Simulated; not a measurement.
## Collinear magnetic orders of Rh/1 ML Cr on Rh(111), hcp site, 2 substrate layers

A self-consistent run ends on one state, which hangs on the start. Several orders of Rh/1 ML Cr on Rh(111), hcp site, 2 substrate layers are therefore started and their energies compared.

Method: LDA; plane-wave spin-polarised DFT, collinear, PAW, self-consistent single point; PAW set soft_1.

**1. The starting structure**

The cell holds 4 atoms: 3 Rh and 1 Cr. Cell: a = 2.684 Å, b = 2.684 Å, c = 20.422 Å, α = 90.0°, β = 90.0°, γ = 120.0°. pseudomorphic film on a typed substrate lattice, hard-sphere layer spacings, unrelaxed, 14 A of vacuum. Vacuum lies along c.

**2. Order 1, typed as ferro +**

The density is converged from the given moments; the state reached depends on that start.

All moments start parallel, the simplest order.

File input.yaml:

```yaml
crystal:
  lattice:
    - [2.683965, 0.0, 0.0]
    - [-1.341983, 2.324382, 0.0]
    - [0.0, 0.0, 20.421611]
  atoms:
    - { symbol: Rh, position: [0.0, 0.0, 0.342774] }
    - { symbol: Rh, position: [0.666667, 0.333333, 0.450084] }
    - { symbol: Cr, position: [0.0, 0.0, 0.553655], spin: 2.5 }
    - { symbol: Rh, position: [0.666667, 0.333333, 0.657226] }
magnetization:
  spin_polarized: true
kpoints:
  mp_grid: { grid: [20, 20, 1] }
hamiltonian:
  xc: lda
  pseudopotentials: { kind: paw, paw: { folder: soft_1 }, xc_functional: pbe }
scf:
  occupations: { method: fermi_dirac, width: 0.05 }
  lower_state_search: "off"
checkpoint:
  write: ground.run
  compress: false
  write_wavefunctions: false
  write_every: 100000
output:
  write_density: true
  write_potential: true
  elf: true
  volumetric_format: npy
```

The run is started by

```console
$ dft run input.yaml --threads 4 --pin off --max-ram 8192MiB --backend cpu --events-out ev --progress --plain --runs-dir out
```

Numbers of over 12 decimals in the logs are rounded to 6 here.

Output:

```text
Warning: the atoms were moved onto the symmetric positions of the space group found under crystal.symmetry.tolerance 1.0e-5 (fractional; no operation is sought that the atoms, as they stand in a round, miss by more than twice it, and no atom is moved by as much as it), and the run uses the moved positions. Before a round's move an operation carried an atom to 1.34e-6 Å from where it should land, the largest such dist [...]
Engine: dft, x86_64-unknown-linux-gnu
Pseudopotentials: kind: paw
Pseudopotential: Rh, paw, valence charge 17, recommended cutoff 420 eV (normal), soft_1/Rh.paw
Pseudopotential: Cr, paw, valence charge 14, recommended cutoff 420 eV (normal), soft_1/Cr.paw
Functional definition: SPW92
  exchange = slater_x
  correlation = pw_c
Crystal: 4 atoms, lattice volume = 127.401 Å³
Basis set: ecut = 420 eV, 2511 PW (Γ)
Bands: 41, of which v1, the nominal top of the filled ones, is band 33 counted from 1 (32 counted from 0)
Symmetry: 6 space group operations
Space group: P3m1 (ITA 156), of the structure as read, at distance tolerance 5.0e-5 Å
Magnetic group: BNS 156.49 (UNI 1279), of the structure as read, at distance tolerance 5.0e-5 Å
k-points: 44 of 400 (time reversal used)
Non-local potential: Rh, projectors of the file, l = 0: 3, l = 1: 2, l = 2: 2, l = 3: 1
Non-local potential: Cr, projectors of the file, l = 0: 3, l = 1: 2, l = 2: 3, l = 3: 1
PAW form: soft (Blöchl's): semilocal exchange-correlation on the pseudo side does not see the compensation charge
PAW frozen core: Rh, regenerated for the run's functional, and the local potential with it (the file was generated under x = pbe(κ = 0.804, μ = 0.219515), c = pbe(β = 0.066725))
PAW frozen core: Cr, regenerated for the run's functional, and the local potential with it (the file was generated under x = pbe(κ = 0.804, μ = 0.219515), c = pbe(β = 0.066725))
PAW one-centre angular grid: Rh, 590 points (default); XC on 64 Gauss nodes
PAW one-centre angular grid: Cr, 590 points (default); XC on 64 Gauss nodes
Initial density: superposition of atomic densities (neutral atoms: chi_scale 0, normalization atom)
Starting moments: Σ|m| = 2.5 μB on 1 of 4 sites
Initial wavefunctions: pseudopotential atomic-orbital guess
Functional: x = slater, c = lda
SCF iter   1: F=—  HF=-22160.509054 eV  |F-HF|=—  |Δ(HF+E_count)|=         —  Δρ=9.83e-2 (↑9.83e-2 ↓3.28e-2)  dr2=1.51e1  dr2_m=2.81e0  M=0.951 μB ∫|m|=1.314 μB  β_m=0.30  ethr=3.10e-3  ⟨swp⟩=8.9  Hψ=16386  notcnv=0  defer=5
preconditioner: auto → LDOS  [metal: Δε(μ)=0.007 eV  Ē_g=5.824 eV  σ=0.050 eV  W_gap=0.04  n_scr=14 (ndim 8)  ℏωp=18.9 eV  f_vac=0.512  D(μ)=5.94/eV (n_scr^D=60)]
spin=Collinear: LDOS preconditioning applied to the charge; magnetization (m = ρ↑ − ρ↓) channel mixes plain (no charge-response kernel on spin).
SCF iter   2: F=—  HF=-22157.537299 eV  |F-HF|=—  |Δ(HF+E_count)|=    2.97e0  Δρ=4.90e-2 (↑4.90e-2 ↓2.09e-2)  dr2=2.89e0  dr2_m=1.05e0  M=1.037 μB ∫|m|=1.410 μB  β_m=0.30  ethr=3.10e-3  ⟨swp⟩=2.5  Hψ=7707  notcnv=0  defer=70
SCF iter   3: F=—  HF=-22157.120060 eV  |F-HF|=—  |Δ(HF+E_count)|=   4.17e-1  Δρ=2.27e-2 (↑2.27e-2 ↓1.99e-2)  dr2=4.06e-1  dr2_m=4.48e-1  M=1.032 μB ∫|m|=1.446 μB  β_m=0.30  ethr=3.10e-3  ⟨swp⟩=2.2  Hψ=5952  notcnv=0  defer=67
SCF iter   4: F=—  HF=-22157.141725 eV  |F-HF|=—  |Δ(HF+E_count)|=   2.17e-2  Δρ=2.32e-2 (↑2.32e-2 ↓1.34e-2)  dr2=4.09e-1  dr2_m=3.75e-1  M=0.885 μB ∫|m|=1.307 μB  β_m=0.30  ethr=6.25e-4  ⟨swp⟩=3.1  Hψ=6276  notcnv=0  defer=61
SCF iter   5: F=—  HF=-22157.174233 eV  |F-HF|=—  |Δ(HF+E_count)|=   3.25e-2  Δρ=1.95e-2 (↑1.95e-2 ↓1.13e-2)  dr2=3.15e-1  dr2_m=2.67e-1  M=0.795 μB ∫|m|=1.210 μB  β_m=0.30  ethr=6.25e-4  ⟨swp⟩=1.5  Hψ=3897  notcnv=0  defer=61
SCF iter   6: F=—  HF=-22157.193455 eV  |F-HF|=—  |Δ(HF+E_count)|=   1.92e-2  Δρ=1.23e-2 (↑1.20e-2 ↓1.23e-2)  dr2=1.00e-2  dr2_m=1.71e-1  M=0.745 μB ∫|m|=1.145 μB  β_m=0.30  ethr=4.85e-4  ⟨swp⟩=2.1  Hψ=4557  notcnv=0  defer=57
SCF iter   7: F=—  HF=-22157.214128 eV  |F-HF|=—  |Δ(HF+E_count)|=   2.07e-2  Δρ=1.13e-2 (↑1.02e-2 ↓1.13e-2)  dr2=5.08e-3  dr2_m=1.34e-1  M=0.675 μB ∫|m|=1.057 μB  β_m=0.30  ethr=1.54e-5  ⟨swp⟩=2.4  Hψ=5323  notcnv=0  defer=51
SCF iter   8: F=—  HF=-22157.229945 eV  |F-HF|=—  |Δ(HF+E_count)|=   1.58e-2  Δρ=1.04e-2 (↑1.04e-2 ↓9.19e-3)  dr2=4.42e-3  dr2_m=1.12e-1  M=0.605 μB ∫|m|=0.965 μB  β_m=0.30  ethr=7.81e-6  ⟨swp⟩=2.1  Hψ=5544  notcnv=0  defer=51
SCF iter   9: F=—  HF=-22157.242039 eV  |F-HF|=—  |Δ(HF+E_count)|=   1.21e-2  Δρ=8.72e-3 (↑8.49e-3 ↓8.72e-3)  dr2=1.24e-3  dr2_m=8.64e-2  M=0.554 μB ∫|m|=0.892 μB  β_m=0.30  ethr=6.80e-6  ⟨swp⟩=2.0  Hψ=5293  notcnv=0  defer=51
SCF iter  10: F=—  HF=-22157.251987 eV  |F-HF|=—  |Δ(HF+E_count)|=   9.95e-3  Δρ=7.95e-3 (↑7.95e-3 ↓7.55e-3)  dr2=8.30e-4  dr2_m=7.01e-2  M=0.504 μB ∫|m|=0.820 μB  β_m=0.30  ethr=1.90e-6  ⟨swp⟩=2.4  Hψ=4773  notcnv=0  defer=51
[...]
spin-set hold released at iteration 11 (site moments contracting): the magnetisation degrees of freedom join the quasi-Newton model from the next iteration; the mixer history was flushed
[...]
SCF iter  24: F=-22157.299606 eV  HF=-22157.299606 eV  |F-HF|=5.01e-8  |Δ(HF+E_count)|=   2.51e-8  Δρ=5.54e-6 (↑3.80e-6 ↓5.54e-6)  dr2=5.76e-8  dr2_m=1.14e-8  M=0.000 μB ∫|m|=0.001 μB  β_m=0.88  ethr=1.54e-10  ⟨swp⟩=9.2  Hψ=10698  notcnv=0
iter 25 did not close the SCF: its close was put off for a magnetic moment that had not settled (scf_convergence_deferred on its scf_iter line)
SCF iter  25: F=-22157.299606 eV  HF=-22157.299606 eV  |F-HF|=1.16e-8  |Δ(HF+E_count)|=   4.32e-9  Δρ=2.42e-6 (↑2.41e-6 ↓2.42e-6)  dr2=1.40e-8  dr2_m=5.56e-9  M=-0.000 μB ∫|m|=0.000 μB  β_m=0.94  ethr=8.86e-11  ⟨swp⟩=1.0  Hψ=9019  notcnv=0
iter 26 did not close the SCF: its close was put off for a magnetic moment that had not settled (scf_convergence_deferred on its scf_iter line)
SCF iter  26: F=-22157.299606 eV  HF=-22157.299606 eV  |F-HF|=3.52e-9  |Δ(HF+E_count)|=   2.82e-9  Δρ=1.14e-6 (↑1.14e-6 ↓1.14e-6)  dr2=3.97e-9  dr2_m=8.33e-10  M=-0.000 μB ∫|m|=0.000 μB  β_m=0.95  ethr=2.15e-11  ⟨swp⟩=1.0  Hψ=9831  notcnv=0
iter 27 did not close the SCF: its close was put off for a magnetic moment that had not settled (scf_convergence_deferred on its scf_iter line)
SCF iter  27: F=-22157.299606 eV  HF=-22157.299606 eV  |F-HF|=4.98e-9  |Δ(HF+E_count)|=  6.11e-10  Δρ=9.61e-7 (↑9.61e-7 ↓7.44e-7)  dr2=5.41e-9  dr2_m=2.43e-10  M=-0.000 μB ∫|m|=0.000 μB  β_m=0.79  ethr=6.10e-12  ⟨swp⟩=1.3  Hψ=11415  notcnv=0
iter 28 did not close the SCF: its close was put off for a magnetic moment that had not settled (scf_convergence_deferred on its scf_iter line)
SCF iter  28: F=-22157.299606 eV  HF=-22157.299606 eV  |F-HF|=3.78e-10  |Δ(HF+E_count)|=  7.71e-10  Δρ=5.85e-7 (↑5.85e-7 ↓3.15e-7)  dr2=3.11e-10  dr2_m=2.14e-10  M=-0.000 μB ∫|m|=0.000 μB  β_m=0.89  ethr=6.10e-12  ⟨swp⟩=1.2  Hψ=9330  notcnv=0
SCF iter  29: F=-22157.299606 eV  HF=-22157.299606 eV  |F-HF|=2.84e-10  |Δ(HF+E_count)|=  2.04e-10  Δρ=3.31e-7 (↑2.00e-7 ↓3.31e-7)  dr2=3.13e-10  dr2_m=3.87e-11  M=0.000 μB ∫|m|=0.000 μB  ethr=1.00e-12  ⟨swp⟩=1.2  Hψ=9837  notcnv=0
WARN: the starting moments were not kept: the SCF closed with an absolute magnetisation of 3.8e-5 μB, where they sum to 2.5 μB in size (1 site). That is at most 0.1 of that sum. Measured as dr2_m measures the in/out step, that magnetisation stands 3.6e-10 eV from none, at or under the dr2_threshold of 1.0e-7 eV: it is no larger than a step whose dr2_m would equal this threshold. The system may hold no moment; this SC [...]
SCF 1 converged in 29 iterations: F = -22157.299606 eV  dr2 = 3.13e-10
  greatest PAW one-centre occupation: 1.001 electrons in one spin orbital (limit 2), on the Cr atom at site 2 (counted from 0), in its partial waves of l = 0
WARN: The output density's exchange-correlation potential varies sharply where the density is thin. Do not read a vacuum level from v_tot or v_xc, or from such a field of the output density. On a cell that repeats whose density bears no net charge and no dipole along the vacuum's axis use v_es (v_loc + v_h of the components); under efield.dipole_correction with no amplitude use v_es + v_field, which holds any externa [...]
SCF converged after 29 iterations
Magnetization: 0.0000 μB (32.5000 up, 32.5000 down)
Absolute magnetization: 0.0000 μB (∫|ρ↑−ρ↓|, with the PAW one-centre terms)
Spin contamination: 0.0000 ħ² per cell (⟨S²⟩ above its minimum at these occupations)
Per-site moments (μB) at R_I (Å): [(1.612027626348258e-5, 1.107134), (9.368878002265834e-6, 1.081570), (-8.701387658703454e-6, 1.081570), (9.21342285930679e-7, 1.081570)]
Free energy (F): -22157.299606 eV
Harris-Foulkes:  -22157.299606 eV  (|F-HF|=2.84e-10)
Internal energy: -22157.248045 eV  (E = F + TS)
E sigma→0 (E₀):  -22157.273825 eV
Entropy (-TS):   -0.051561 eV (-12.890 meV/atom)
Fermi energy:    5.767844 eV
--- Per-component energies (eV) ---
  E_band       = -1417.164482
  E_kinetic    = 1908.631373
  E_local      = -76577.519973  (includes V_loc(G=0)·N_el)
  E_nonlocal   = 960.655369
  E_hartree    = 37169.443096
  E_xc         = -713.374228
  E_vxc        = -900.869280  (∫ρ·V_xc dr)
  E_paw        = -11604.880209  (= ΣΔE_a)
  E_vpaw       = -1146.951597  (= ΣTr[D̂ρ^β])
  E_aug_tail   = 0.000751  (compensation charges beyond the density's cutoff)
  E_ewald      = 26697.563206
  E_core_change = 2.232571  (= ΣΔE_core)
  E_smearing   = -0.051561  (= −TS)
  E_closure    = 0.000000  (closes the sum)
  Σ components = -22157.299606   (vs F -22157.299606, Δ=0.00e0)
--- Band table (eV; the first three rows and the last of 88) ---
  k-point 0 ↑: bands = [... 29 lower, 4.5578, 4.5578, 4.9568, 4.9568, 5.7700, 5.7700, 5.9114, 6.2150, ... 4 higher]
  k-point 1 ↑: bands = [... 29 lower, 4.5599, 4.6789, 4.8183, 4.9448, 5.5228, 5.7659, 5.7819, 6.2251, ... 4 higher]
  k-point 2 ↑: bands = [... 29 lower, 4.3820, 4.5609, 4.8127, 4.9213, 5.1260, 5.6885, 5.7601, 6.2579, ... 4 higher]
  k-point 43 ↓: bands = [... 29 lower, 4.5444, 5.5283, 5.7535, 6.2782, 6.4080, 6.4739, 7.0666, 11.8920, ... 4 higher]
```

Elapsed: 15 s, on 4 threads of Intel Xeon 6975P-C (Granite Rapids), shared host; peak memory 0.79 GiB; 56 s of CPU time.

The column dr2 measures how far the density is from self-consistency, as an energy; F and HF (Harris–Foulkes) agree once it is small.

The site moment vanishes on all atoms.

The run ends non-magnetic by the rule used here (no moment over 0.15 μB; the largest is 0.000).

Valence density in the ca plane at fractional y = 0.000, with atoms of Rh and Cr within 0.2 Å of it. It is the smooth field of the valence electrons, not physical close to the nuclei.

Values in e/Å³, 5 rows by 16 columns, each cell a mean:
```
 0  0  0  0  6  4  0  0  3  7  0  0  0  0  0  0
 0  0  0  0  1  1  1  1  0  1  0  1  0  0  0  0
 0  0  0  0  0  0  1  1  0  0  1  1  0  0  0  0
 0  0  0  0  2  2  0  1  1  2  0  1  0  0  0  0
 0  0  0  0  8  5  0  0  4 10  0  0  0  0  0  0
```
Columns run along c (16.0 Å, from fractional 0.11 to 0.89 of the cell), rows up along a (2.7 Å). Atoms in or near the plane, at fractional coordinates: Rh at (0.34, 0.00), Cr at (0.55, 0.00).

ELF in the ca plane at fractional y = 0.000, with atoms of Rh and Cr within 0.2 Å of it. It is the smooth field of the valence electrons, not physical close to the nuclei.

Ten even steps from '0' (0.00) to '9' (0.89), each cell a mean:
```
00000000012578752222232489622323322110000000
00000000112356532222232245312222222100000000
00000000112233322233323222123333321100000000
00000000122222222244323333333344321100000000
00000000112222222234323222233344321100000000
00000000112345432223232134223223222100000000
00000000112477642222232367522322222100000000
00000000012578752222322599732333332110000000
```
Columns run along c (16.0 Å, from fractional 0.11 to 0.89 of the cell), rows up along a (2.7 Å). Atoms in or near the plane, at fractional coordinates: Rh at (0.34, 0.00), Cr at (0.55, 0.00).

**3. Start 2: antiferro q=(0,1/2,0) +−**

Wavevectors q are in fractions of the reciprocal vectors of the first cell as typed.

Opposed moments come next; the k mesh has the same density, so that energies compare.

The cell is doubled to 8 atoms to hold this order.

input.yaml, the sections that differ from step 2:

```yaml
crystal:
  lattice:
    - [2.683965, 0.0, 0.0]
    - [-2.683966, 4.648764, 0.0]
    - [0.0, 0.0, 20.421611]
  atoms:
    - { symbol: Rh, position: [0.0, 0.0, 0.342774] }
    - { symbol: Rh, position: [0.0, 0.5, 0.342774] }
    - { symbol: Rh, position: [0.666667, 0.1666665, 0.450084] }
    - { symbol: Rh, position: [0.666667, 0.6666665, 0.450084] }
    - { symbol: Cr, position: [0.0, 0.0, 0.553655], spin: 2.5 }
    - { symbol: Cr, position: [0.0, 0.5, 0.553655], spin: -2.5 }
    - { symbol: Rh, position: [0.666667, 0.1666665, 0.657226] }
    - { symbol: Rh, position: [0.666667, 0.6666665, 0.657226] }
kpoints:
  mp_grid: { grid: [20, 10, 1] }
# magnetization, hamiltonian, scf, checkpoint: as in step 2
# output: removed
```

Output:

```text
[...]
Crystal: 8 atoms, lattice volume = 254.803 Å³
Basis set: ecut = 420 eV, 4979 PW (Γ)
Bands: 81, of which v1, the nominal top of the filled ones, is band 65 counted from 1 (64 counted from 0)
Symmetry: 2 space group operations
[...]
k-points: 61 of 200 (time reversal used)
[...]
Starting moments: Σ|m| = 5 μB on 2 of 8 sites
Starting magnetic order: antiferromagnet; a translation exchanges its spin sublattices: spin-degenerate at every k-point
[...]
SCF iter   1: F=—  HF=-44321.368849 eV  |F-HF|=—  |Δ(HF+E_count)|=         —  Δρ=6.79e-2 (↑6.79e-2 ↓6.79e-2)  dr2=2.87e1  dr2_m=4.12e0  M=0.000 μB ∫|m|=2.922 μB  β_m=0.30  ethr=3.10e-3  ⟨swp⟩=8.1  Hψ=20969  notcnv=0  defer=45
[...]
SCF iter  30: F=-44314.599212 eV  HF=-44314.599212 eV  |F-HF|=1.89e-10  |Δ(HF+E_count)|=  1.46e-11  Δρ=1.80e-7 (↑1.73e-7 ↓1.80e-7)  dr2=1.22e-10  dr2_m=4.93e-11  M=0.000 μB ∫|m|=0.000 μB  ethr=1.00e-12  ⟨swp⟩=1.2  Hψ=12279  notcnv=0
[...]
SCF 1 converged in 30 iterations: F = -44314.599212 eV  dr2 = 1.22e-10
[...]
SCF converged after 30 iterations
Magnetization: 0.0000 μB (65.0000 up, 65.0000 down)
Absolute magnetization: 0.0001 μB (∫|ρ↑−ρ↓|, with the PAW one-centre terms)
[...]
Per-site moments (μB) at R_I (Å): [(-1.7724796909640767e-5, 1.107134), (1.7724796909640767e-5, 1.107134), (-1.9570884941093044e-6, 1.081569), (1.9570884941093044e-6, 1.081569), (-3.510516991442151e-5, 1.081569), (3.510516991442151e-5, 1.081569), (2.7360195084618723e-7, 1.081569), (-2.736019508461876e-7, 1.081569)]
Free energy (F): -44314.599212 eV
[...]
Internal energy: -44314.496090 eV  (E = F + TS)
E sigma→0 (E₀):  -44314.547651 eV
Entropy (-TS):   -0.103122 eV (-12.890 meV/atom)
Fermi energy:    5.767843 eV
[...]
```

Elapsed: 35 s, on 4 threads; peak memory 1.7 GiB; 2.3 min of CPU time.

The site moment vanishes on all atoms.

The run ends non-magnetic by the rule used here (no moment over 0.15 μB; the largest is 0.000).

**4. Summary of results**

```
lowest state found        : non-magnetic
starts that kept a moment : 0 of 2
```

In words: None of the 2 starts keeps a moment, so these runs find no magnetism at this level; orders in larger cells may still exist. The runs' energies spread over under 0.001 meV an atom.

What this leaves open: Only free energies at a smearing of 0.05 eV are compared; with states at the Fermi level the differences shift at zero width. Only the starts of this study were tried, which is no proof of the ground state: further patterns and wavevectors are not in the ranking. The program's own search for lower states was off in the run that this rests on.

[Logs and program files are shortened in this print: banners, set-up blocks, solver, clock and traceback lines can be left out without a mark of their own.]

[Logs are printed without paths, hosts, clocks, repeated set-up lines and the standing remarks that a program may print on its own settings, such as how far it seeks lower states.]

[Hosts, paths, dates, database ids (printed as entryN), source tags and the programs' standing remarks are cut or masked in the printed files.]

[Where a cell is said to come from a database of computed structures, the database is the Materials Project.]
